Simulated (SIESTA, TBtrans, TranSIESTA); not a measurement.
**Green-function transport: 1 layer of graphene between Cu(111) leads, 3.2 Å off each face, first of a series**

How does the conductance change along a series of junctions, the first being 1 layer of graphene between Cu(111) leads, 3.2 Å off each face? The current runs along the third cell vector; the first and last atoms are layers of the leads.

Calculated with SIESTA 5.4.2, TranSIESTA 5.4.2 and TBtrans 5.4.2; PBE, numerical atomic orbitals (SZP), PseudoDojo norm-conserving files converted to PSML; Green functions with half-infinite leads, in the first sound run; inputs show where later runs differ.

In doubt: a PseudoDojo file used here is known to give poor structures and forces, which bears on pressures, cells, forces and phonons.

**1. Starting point**

The cell holds 15 atoms: 13 Cu and 2 C. Its edges and angles: a = 2.574 Å, b = 2.574 Å, c = 31.619 Å, α = 90.0°, β = 90.0°, γ = 60.0°. Regions: left electrode layer, 3 atoms (3 Cu); scattering region, 9 atoms (7 Cu and 2 C); right electrode layer, 3 atoms (3 Cu). The structure's axis is c.

Coordinates:

```cif
data_structure
_symmetry_space_group_name_H-M 'P 1'
_symmetry_Int_Tables_number 1
_cell_length_a 2.5739
_cell_length_b 2.5739
_cell_length_c 31.6187
_cell_angle_alpha 90.000
_cell_angle_beta 90.000
_cell_angle_gamma 60.000
_cell_volume 181.40
loop_
_atom_site_label
_atom_site_type_symbol
_atom_site_fract_x
_atom_site_fract_y
_atom_site_fract_z
_atom_site_occupancy
Cu1 Cu 0.00000 0.00000 0.03323 1
Cu2 Cu 0.33333 0.33333 0.09970 1
Cu3 Cu 0.66667 0.66667 0.16616 1
Cu4 Cu 0.00000 0.00000 0.23263 1
Cu5 Cu 0.33333 0.33333 0.29910 1
Cu6 Cu 0.66667 0.66667 0.36556 1
C7 C 0.66667 0.66667 0.46677 1
C8 C 0.00000 0.00000 0.46677 1
Cu9 Cu 0.66667 0.66667 0.56797 1
Cu10 Cu 0.00000 0.00000 0.63444 1
Cu11 Cu 0.33333 0.33333 0.70090 1
Cu12 Cu 0.66667 0.66667 0.76737 1
Cu13 Cu 0.00000 0.00000 0.83384 1
Cu14 Cu 0.33333 0.33333 0.90030 1
Cu15 Cu 0.66667 0.66667 0.96677 1
```

**2. Bulk run of the lead**

The half-infinite leads enter through self-energies, which come from the Hamiltonian of one bulk principal layer. This run also gives the lead's Fermi level, to which the junction is matched.

Contents of ELEC.fdf:

```
SystemLabel ELEC
NumberOfAtoms 3
NumberOfSpecies 2
%block ChemicalSpeciesLabel
  1 29 Cu
  2 6 C
%endblock ChemicalSpeciesLabel
LatticeConstant 1.0 Ang
%block LatticeVectors
  2.573869 0.000000 0.000000
  1.286934 2.229036 0.000000
  0.000000 0.000000 6.304665
%endblock LatticeVectors
AtomicCoordinatesFormat Ang
%block AtomicCoordinatesAndAtomicSpecies
  0.000000 0.000000 1.050777 1
  1.286934 0.743012 3.152332 1
  2.573869 1.486024 5.253887 1
%endblock AtomicCoordinatesAndAtomicSpecies
XC.Functional GGA
XC.Authors PBE
PAO.BasisSize SZP
PAO.EnergyShift 0.01 Ry
PAO.SplitNorm 0.15
Mesh.Cutoff 300 Ry
ElectronicTemperature 300 K
Spin non-polarized
MaxSCFIterations 200
SCF.MustConverge true
SCF.DM.Tolerance 0.0001
SCF.H.Tolerance 0.001 eV
SCF.Mixer.Method Pulay
SCF.Mixer.Weight 0.05
SCF.Mixer.History 10
WriteMullikenPop 1
%block kgrid.MonkhorstPack
  10 0 0 0.0
  0 10 0 0.0
  0 0 16 0.0
%endblock kgrid.MonkhorstPack
Diag.ParallelOverK true
TS.HS.Save true
TS.DE.Save true
```

Run with:

```bash
$ OMP_NUM_THREADS=1 mpirun -n 4 siesta ELEC.fdf > s0.lead.out
```

Log:

```text
[set-up: chosen lines alone; mixer, timer, moment and ruler lines and repeats of a warning are left out throughout]
                           *  WELCOME TO SIESTA  *
reinit: Reading from file ELEC.fdf
reinit: System Label: ELEC
Semicore shell(s) with  8 electrons included in the valence for Cu
%block PAO.Basis                 # Define Basis set
# WARNING: This information might be incomplete!
Cu                    5                    # Species label, number of l-shells
 n=3   0   1                         # n, l, Nzeta
   2.152
   1.000
 n=4   0   1                         # n, l, Nzeta
   6.292
   1.000
 n=3   1   1                         # n, l, Nzeta
   2.384
   1.000
 n=4   1   1                         # n, l, Nzeta
   6.292
   1.000
 n=3   2   1                         # n, l, Nzeta
   4.057
   1.000
C                     2                    # Species label, number of l-shells
 n=2   0   1                         # n, l, Nzeta
   4.484
   1.000
 n=2   1   1 P   1                   # n, l, Nzeta, Polarization, NzetaPol
   5.436
   1.000
%endblock PAO.Basis
siesta: System type = bulk
initatomlists: Number of atoms, orbitals, and projectors:      3    39    54
redata: Spin configuration                          = none
redata: Mesh Cutoff                                 =   300.0000 Ry
redata: Max. number of SCF Iter                     =      200
Total number of electrons:    57.000000
siesta: k-grid: Number of k-points = 860
Attempting to read DM from file... Failed...
InitMesh: MESH = 24 x 24 x 72 = 41472
InitMesh: Mesh cutoff (required, used) =   300.000   320.398 Ry
[...]
iscf     Eharris(eV)        E_KS(eV)     FreeEng(eV)     dDmax    Ef(eV) dHmax(eV)
   scf:    1   -15408.591971   -15453.351251   -15453.358954  0.905176  3.769736 20.746697
   scf:    2   -15461.976134   -15457.740907   -15457.748274  0.114685  3.111472 18.390410
   scf:    3   -15479.735628   -15474.009580   -15474.011412  0.567881 -1.154847  0.700470
   scf:    4   -15474.004963   -15474.040708   -15474.042890  0.029989 -0.904325  0.896484
   scf:    5   -15473.616808   -15473.857221   -15473.859983  0.028280 -0.888233  1.853685
   scf:    6   -15474.138730   -15474.058660   -15474.060642  0.041745 -1.148185  0.056520
   scf:    7   -15474.058349   -15474.058509   -15474.060486  0.000323 -1.151495  0.074340
   scf:    8   -15474.059275   -15474.058980   -15474.060982  0.001492 -1.156946  0.020756
   scf:    9   -15474.059003   -15474.058993   -15474.060997  0.000178 -1.155392  0.011352
mix: Pulay -- inversion failed, > SVD [rank/size] 4 / 8
   scf:   10   -15474.058973   -15474.058984   -15474.060986  0.000140 -1.157043  0.019388
   scf:   11   -15474.058991   -15474.058987   -15474.060991  0.000046 -1.156841  0.017262
   scf:   12   -15474.058995   -15474.058996   -15474.061004  0.000360 -1.153421  0.001934
   scf:   13   -15474.058984   -15474.058993   -15474.060997  0.000271 -1.155315  0.011572
   scf:   14   -15474.058997   -15474.058997   -15474.061004  0.000223 -1.153635  0.000520
   scf:   15   -15474.058996   -15474.058997   -15474.061004  0.000007 -1.153582  0.000169
SCF Convergence by DM+H criterion
max |DM_out - DM_in|         :     0.0000072023
max |H_out - H_in|      (eV) :     0.0001692016
SCF cycle converged after 15 iterations
[...]
siesta: E_KS(eV) =           -15474.0590
[...]
Max    0.000019    constrained
[...]
siesta: Final energy (eV):
siesta:  Band Struct. =   -2113.991671
siesta:       Kinetic =    7065.762240
siesta:       Hartree =    4630.062094
siesta:         Edftu =       0.000000
siesta:       Eso     =       0.000000
siesta:    Ext. field =       0.000000
siesta:         Exch. =   -1803.817648
siesta:         Corr. =     -95.657834
siesta:     Bulk bias =       0.000000
siesta:   Exch.-corr. =   -1899.475481
siesta:  Ion-electron =  -16476.503503
siesta:       Ion-ion =   -8793.904346
siesta:       Ekinion =       0.000000
siesta: D3 dispersion =       0.000000
siesta:         Total =  -15474.058997
siesta:         Fermi =      -1.153582
[...]
WARNING: BASIS_ENTHALPY and BASIS_HARRIS_ENTHALPY files are deprecated. They will be removed in future releases.
[...]
Mulliken Atomic Populations:
Atom #   charge [q] valence [e]  Species
     1    -0.000000   19.000000  Cu
     2    -0.000000   19.000000  Cu
     3     0.000000   19.000000  Cu
--------------------
 Total    -0.000000
[...]
Job completed
Job completed
```

The job ended after 7 s (4 MPI ranks of Arm Neoverse V2, shared host; peak memory 0.63 GiB).

This step gave:

```yaml
free_energy: -15474.0610 eV
fermi_energy: -1.154 eV
orbitals: 39
largest_coupling_past_the_next_principal_layer: 0 eV
```

SIESTA lists orbital radii in bohr. The longest on the lead's atoms, 6.29 bohr, is 3.33 Å, so two such orbitals overlap up to 6.66 Å; the nearest atoms of layers two apart are 8.54 Å apart. The projectors of the pseudopotentials let the Hamiltonian reach a little farther than the overlap.

The open system couples each principal layer to its neighbours alone. The stored Hamiltonian has no element past the next layer.

**3. The junction at zero bias, 15 atoms, case layers 1**

This step: PBE, numerical atomic orbitals (SZP), PseudoDojo norm-conserving files converted to PSML; open system by non-equilibrium Green functions (TranSIESTA 5.4.2).

Now the junction itself. A periodic cycle gives a start, then the density is found from Green functions with open boundaries, summed on a complex contour that starts below the deepest valence shell.

Contents of DEV.fdf:

```
SystemLabel DEV
NumberOfAtoms 15
NumberOfSpecies 2
%block ChemicalSpeciesLabel
  1 29 Cu
  2 6 C
%endblock ChemicalSpeciesLabel
LatticeConstant 1.0 Ang
%block LatticeVectors
  2.573869 0.000000 0.000000
  1.286934 2.229036 0.000000
  0.000000 0.000000 31.618660
%endblock LatticeVectors
AtomicCoordinatesFormat Ang
%block AtomicCoordinatesAndAtomicSpecies
  0.000000 0.000000 1.050777 1
  1.286934 0.743012 3.152332 1
  2.573869 1.486024 5.253887 1
  0.000000 0.000000 7.355442 1
  1.286934 0.743012 9.456997 1
  2.573869 1.486024 11.558552 1
  2.573869 1.486024 14.758552 2
  0.000000 0.000000 14.758552 2
  2.573869 1.486024 17.958552 1
  0.000000 0.000000 20.060107 1
  1.286934 0.743012 22.161662 1
  2.573869 1.486024 24.263217 1
  0.000000 0.000000 26.364772 1
  1.286934 0.743012 28.466327 1
  2.573869 1.486024 30.567882 1
%endblock AtomicCoordinatesAndAtomicSpecies
XC.Functional GGA
XC.Authors PBE
PAO.BasisSize SZP
PAO.EnergyShift 0.01 Ry
PAO.SplitNorm 0.15
Mesh.Cutoff 300 Ry
ElectronicTemperature 300 K
Spin non-polarized
MaxSCFIterations 200
SCF.MustConverge true
SCF.DM.Tolerance 0.002
SCF.H.Tolerance 0.03 eV
TS.SCF.DM.Tolerance 0.0001
TS.SCF.H.Tolerance 2.205e-04 Ry
SCF.Mixer.Method Pulay
SCF.Mixer.Weight 0.05
SCF.Mixer.History 10
WriteMullikenPop 1
%block kgrid.MonkhorstPack
  10 0 0 0.0
  0 10 0 0.0
  0 0 2 0.0
%endblock kgrid.MonkhorstPack
%block TS.Elecs
  Left
  Right
%endblock TS.Elecs
%block TS.Elec.Left
  HS ELEC.TSHS
  DM-init bulk
  chemical-potential Left
  semi-inf-direction -A3
  electrode-position 1
  bulk true
  Eta 0.0001 eV
  Out-of-core true
  tbt.Out-of-core false
%endblock TS.Elec.Left
%block TS.Elec.Right
  HS ELEC.TSHS
  DM-init bulk
  chemical-potential Right
  semi-inf-direction +A3
  electrode-position end -1
  bulk true
  Eta 0.0001 eV
  Out-of-core true
  tbt.Out-of-core false
%endblock TS.Elec.Right
%block TS.ChemPots
  Left
  Right
%endblock TS.ChemPots
%block TS.ChemPot.Left
  mu V/2
  contour.eq
    begin
      C-Left
      T-Left
    end
%endblock TS.ChemPot.Left
%block TS.Contour.C-Left
  part circle
  from -130.0 eV + V/2 to -10 kT + V/2
  points 40
  method g-legendre
%endblock TS.Contour.C-Left
%block TS.Contour.T-Left
  part tail
  from prev to inf
  points 10
  method g-fermi
%endblock TS.Contour.T-Left
%block TS.ChemPot.Right
  mu -V/2
  contour.eq
    begin
      C-Right
      T-Right
    end
%endblock TS.ChemPot.Right
%block TS.Contour.C-Right
  part circle
  from -130.0 eV - V/2 to -10 kT - V/2
  points 40
  method g-legendre
%endblock TS.Contour.C-Right
%block TS.Contour.T-Right
  part tail
  from prev to inf
  points 10
  method g-fermi
%endblock TS.Contour.T-Right
TS.Elecs.Neglect.Principal true
TS.Contours.Eq.Pole 2.5 eV
%block TS.Contours.nEq
  neq
%endblock TS.Contours.nEq
%block TS.Contour.nEq.neq
  part line
  from -|V|/2 - 5 kT to |V|/2 + 5 kT
  delta 0.02 eV
  method mid-rule
%endblock TS.Contour.nEq.neq
Diag.ParallelOverK true
SaveElectrostaticPotential true
DM.UseSaveDM true
SolutionMethod transiesta
TS.Voltage 0 eV
TS.SCF.dQ.Converge false
TS.Contours.nEq.Eta 0.005 eV
```

Run with:

```bash
$ OMP_NUM_THREADS=1 mpirun -n 4 siesta DEV.fdf > s0.scf0.out
```

Log:

```text
[set-up: chosen lines alone; mixer, timer, moment and ruler lines and repeats of a warning are left out throughout]
                           *  WELCOME TO SIESTA  *
reinit: Reading from file DEV.fdf
reinit: System Label: DEV
Semicore shell(s) with  8 electrons included in the valence for Cu
# WARNING: This information might be incomplete!
siesta: System type = bulk
initatomlists: Number of atoms, orbitals, and projectors:     15   187   250
redata: Spin configuration                          = none
redata: Mesh Cutoff                                 =   300.0000 Ry
redata: Max. number of SCF Iter                     =      200
Total number of electrons:   255.000000
siesta: k-grid: Number of k-points = 116
Electrode: Left has very few k-points in the semi-infinite direction, at least 20 is recommended.
ts: Voltage                                         =    0.0000 Volts
ts: Electronic temperature                          =  300.000000 K
ts: Solution method                                 =    BTD
ts:           >> Electrodes <<
ts: >> Left
ts:   Semi-infinite direction for electrode         = negative wrt. E3
ts:   Chemical shift                                =    0.000000 eV
ts:   Electronic temperature                        =  300.000000 K
ts:   Bulk H, S in electrode region                 =    T
ts: >> Right
ts:   Semi-infinite direction for electrode         = positive wrt. E3
ts:   Chemical shift                                =    0.000000 eV
ts:   Electronic temperature                        =  300.000000 K
ts:   Bulk H, S in electrode region                 =    T
ts:            >> Residual contour <<
ts:    Number of poles                              =   16
ts:          >> Equilibrium contour <<
 Left principal cell is perfect!
 Right principal cell is perfect!
Attempting to read DM, EDM from TSDE file... Failed...
Attempting to read DM from file... Failed...
transiesta: Initialization run using siesta
InitMesh: MESH = 24 x 24 x 360 = 207360
InitMesh: Mesh cutoff (required, used) =   300.000   320.398 Ry
[...]
iscf     Eharris(eV)        E_KS(eV)     FreeEng(eV)     dDmax    Ef(eV) dHmax(eV)
   scf:    1   -64035.676546   -66273.725170   -66273.772432  1.387919  3.367483594.288479
   scf:    2    51896.239564   -30824.013042   -30824.017394  5.807873 17.241193**********
   scf:    3   -76279.983925   -66261.405712   -66261.436888  5.926050  3.254165566.233518
   scf:    4   -65413.470142   -67024.652111   -67024.682135  0.685626  2.021455298.522578
   scf:    5   -67333.314671   -67316.897045   -67316.919326  0.170672  1.849584 50.963373
   scf:    6   -67138.751017   -67271.329627   -67271.349878  0.134981  1.050112139.039114
   scf:    7   -67298.262330   -67290.925104   -67290.937791  0.033347  0.911878121.806209
   scf:    8   -67154.106453   -67316.588117   -67316.600573  0.115307  0.615976135.323263
   scf:    9   -67218.855885   -67342.191046   -67342.206403  0.197709 -2.242987 90.872251
   scf:   10   -67386.873396   -67372.504498   -67372.515502  0.069782 -2.674406 30.143240
   scf:   11   -67376.446263   -67376.287327   -67376.296373  0.020932 -2.672686 16.340736
   scf:   12   -67377.671046   -67377.811344   -67377.822609  0.063056 -2.651566  9.110968
   scf:   13   -67377.029048   -67377.685994   -67377.696095  0.051439 -2.660518  6.825873
   scf:   14   -67372.835011   -67376.981134   -67376.993378  0.132677 -2.689658 17.153204
   scf:   15   -67374.323380   -67377.598877   -67377.607641  0.144193 -2.685244 13.264606
   scf:   16   -67378.316051   -67378.054426   -67378.063305  0.006417 -2.705917  6.122989
   scf:   17   -67377.864093   -67377.966972   -67377.975805  0.001621 -2.703859  8.263278
   scf:   18   -67378.459369   -67378.299633   -67378.311643  0.033902 -2.719735  3.518191
   scf:   19   -67378.294544   -67378.336236   -67378.348389  0.020817 -2.726781  1.582266
   scf:   20   -67377.064087   -67377.883295   -67377.897044  0.047944 -2.781897 11.322404
   scf:   21   -67378.330711   -67378.336413   -67378.348791  0.049388 -2.751820  1.492435
   scf:   22   -67378.316137   -67378.337455   -67378.349525  0.007409 -2.779144  1.735141
   scf:   23   -67378.343665   -67378.345763   -67378.358102  0.007674 -2.779413  0.219555
   scf:   24   -67378.310881   -67378.333506   -67378.345867  0.008741 -2.782728  1.982157
[... further lines left out ...]
ts-q:   140.645    56.621     0.381    56.621     0.391  0.384E-01
ts-scf:    3   -76092.771616   -76094.035980   -76094.035980  0.013738 -2.802298  2.748018
ts-q:   140.620    56.621     0.382    56.621     0.376 -0.168E-02
ts-scf:    4   -76093.382753   -76093.765690   -76093.765690  0.004650 -2.802298  0.452863
ts-q:   140.625    56.621     0.380    56.621     0.376  0.165E-02
ts-scf:    5   -76093.724697   -76093.744126   -76093.744126  0.001453 -2.802298  0.317945
ts-q:   140.622    56.621     0.379    56.621     0.376 -0.214E-02
ts-scf:    6   -76093.722806   -76093.735915   -76093.735915  0.000968 -2.802298  0.067722
ts-q:   140.619    56.621     0.379    56.621     0.376 -0.554E-02
ts-scf:    7   -76093.723506   -76093.731972   -76093.731972  0.001076 -2.802298  0.131288
ts-q:   140.620    56.621     0.379    56.621     0.376 -0.418E-02
ts-scf:    8   -76093.750513   -76093.740389   -76093.740389  0.000278 -2.802298  0.060955
ts-q:   140.622    56.621     0.380    56.621     0.376 -0.149E-02
ts-scf:    9   -76093.773528   -76093.755380   -76093.755380  0.000458 -2.802298  0.090768
ts-q:   140.616    56.621     0.378    56.621     0.375 -0.101E-01
ts-scf:   10   -76093.669009   -76093.718532   -76093.718532  0.001847 -2.802298  0.337567
ts-q:   140.620    56.621     0.378    56.621     0.375 -0.588E-02
ts-scf:   11   -76093.761771   -76093.737520   -76093.737520  0.000973 -2.802298  0.104272
ts-q:   140.620    56.621     0.379    56.621     0.376 -0.550E-02
ts-scf:   12   -76093.753153   -76093.745093   -76093.745093  0.000139 -2.802298  0.137162
ts-q:   140.622    56.621     0.379    56.621     0.376 -0.340E-02
ts-scf:   13   -76093.764048   -76093.753319   -76093.753319  0.000703 -2.802298  0.026468
ts-q:   140.621    56.621     0.379    56.621     0.376 -0.360E-02
ts-scf:   14   -76093.753389   -76093.753477   -76093.753477  0.000098 -2.802298  0.002274
SCF Convergence by DM+H criterion
max |DM_out - DM_in|         :     0.0000981468
max |H_out - H_in|      (eV) :     0.0022739844
     Q(TS) - Q(dev)          :    -0.0035990935
SCF cycle converged after 14 iterations
[...]
siesta: E_KS(eV) =           -67378.3828
[...]
Max    0.389282    constrained
[...]
Max    0.389282    constrained
[...]
transiesta: Charge distribution, target =    255.00000
Total charge                  [Q]  :    254.99640
Device                        [D]  :    140.62135
Left                          [E1] :    56.62069
Left                 / device [C1] :     0.37879
Right                         [E2] :    56.62069
Right                / device [C2] :     0.37556
Other                         [O]  :      0.37931
Excess charge                [dQ]  : -3.59909E-03
[...]
siesta: Final energy (eV):
siesta:  Band Struct. =   -9655.778431
siesta:       Kinetic =   30834.515244
siesta:       Hartree =   49320.033938
siesta:         Edftu =       0.000000
siesta:       Eso     =       0.000000
siesta:    Ext. field =       0.000000
siesta:         Exch. =   -7919.308987
siesta:         Corr. =    -424.088665
siesta:     Bulk bias =       0.000000
siesta:   Exch.-corr. =   -8343.397652
siesta:  Ion-electron = -130500.328370
siesta:       Ion-ion =   -8689.205931
siesta:       Ekinion =       0.000000
siesta: D3 dispersion =       0.000000
siesta:         Total =  -67378.382771
ts:         E-dN  =       0.000000
ts:     Band Stru =   -5236.492625
ts:       Kinetic =   16705.299045
ts:      Ion-elec = -125086.482876
ts:         Total =  -76093.753477
siesta:         Fermi =      -2.802298
siesta: Atomic forces (eV/Ang):
siesta:      1    0.000000    0.000000   -0.002092
siesta:      2   -0.000015   -0.000009   -0.086997
siesta:      3   -0.000022   -0.000012   -0.084527
siesta:      4    0.000027    0.000016    0.172477
siesta:      5   -0.000009   -0.000005   -0.017960
siesta:      6   -0.000052   -0.000030   -0.389282
siesta:      7   -0.000411   -0.000230   -0.005166
siesta:      8    0.000411    0.000230    0.002270
siesta:      9    0.000050    0.000029    0.388421
siesta:     10    0.000009    0.000005    0.017041
siesta:     11   -0.000010   -0.000006   -0.065624
siesta:     12    0.000015    0.000009   -0.000519
siesta:     13   -0.000006   -0.000004    0.012327
siesta:     14    0.000011    0.000006    0.059814
siesta:     15   -0.000001    0.000000    0.002761
siesta: ----------------------------------------
siesta:    Tot   -0.000002    0.000001    0.002946
[...]
WARNING: BASIS_ENTHALPY and BASIS_HARRIS_ENTHALPY files are deprecated. They will be removed in future releases.
[...]
Mulliken Atomic Populations:
Atom #   charge [q] valence [e]  Species
     1    -0.000000   19.000000  Cu
     2     0.000385   18.999615  Cu
     3    -0.000129   19.000129  Cu
     4    -0.032984   19.032984  Cu
     5    -0.095916   19.095916  Cu
     6     0.170245   18.829755  Cu
     7    -0.043681    4.043681  C
     8    -0.035600    4.035600  C
     9     0.170098   18.829902  Cu
    10    -0.095953   19.095953  Cu
    11    -0.020814   19.020814  Cu
    12    -0.013923   19.013923  Cu
    13     0.001677   18.998323  Cu
    14     0.000194   18.999806  Cu
    15     0.000000   19.000000  Cu
--------------------
 Total     0.003599
[...]
Job completed
Job completed
```

Elapsed: 66 s, on 4 MPI ranks; peak memory 0.76 GiB.

Numbers from this step:

| Item | Value |
| --- | --- |
| orbitals | 187 |
| excess charge of the open region | -0.0036 e |

The open region is not held to a fixed charge; it ends 0.0036 electron under neutrality, which is small.

[end of part 1 of 3]

[Logs are printed without paths, hosts, clocks, repeated set-up lines and the standing remarks that a program may print on its own settings, such as how far it seeks lower states.]

[Hosts, paths, dates, database ids (printed as entryN), source tags and the programs' standing remarks are cut or masked in the printed files.]

[The hand estimate by Mott's formula is printed only where it lies within 25 % of the full integral.]
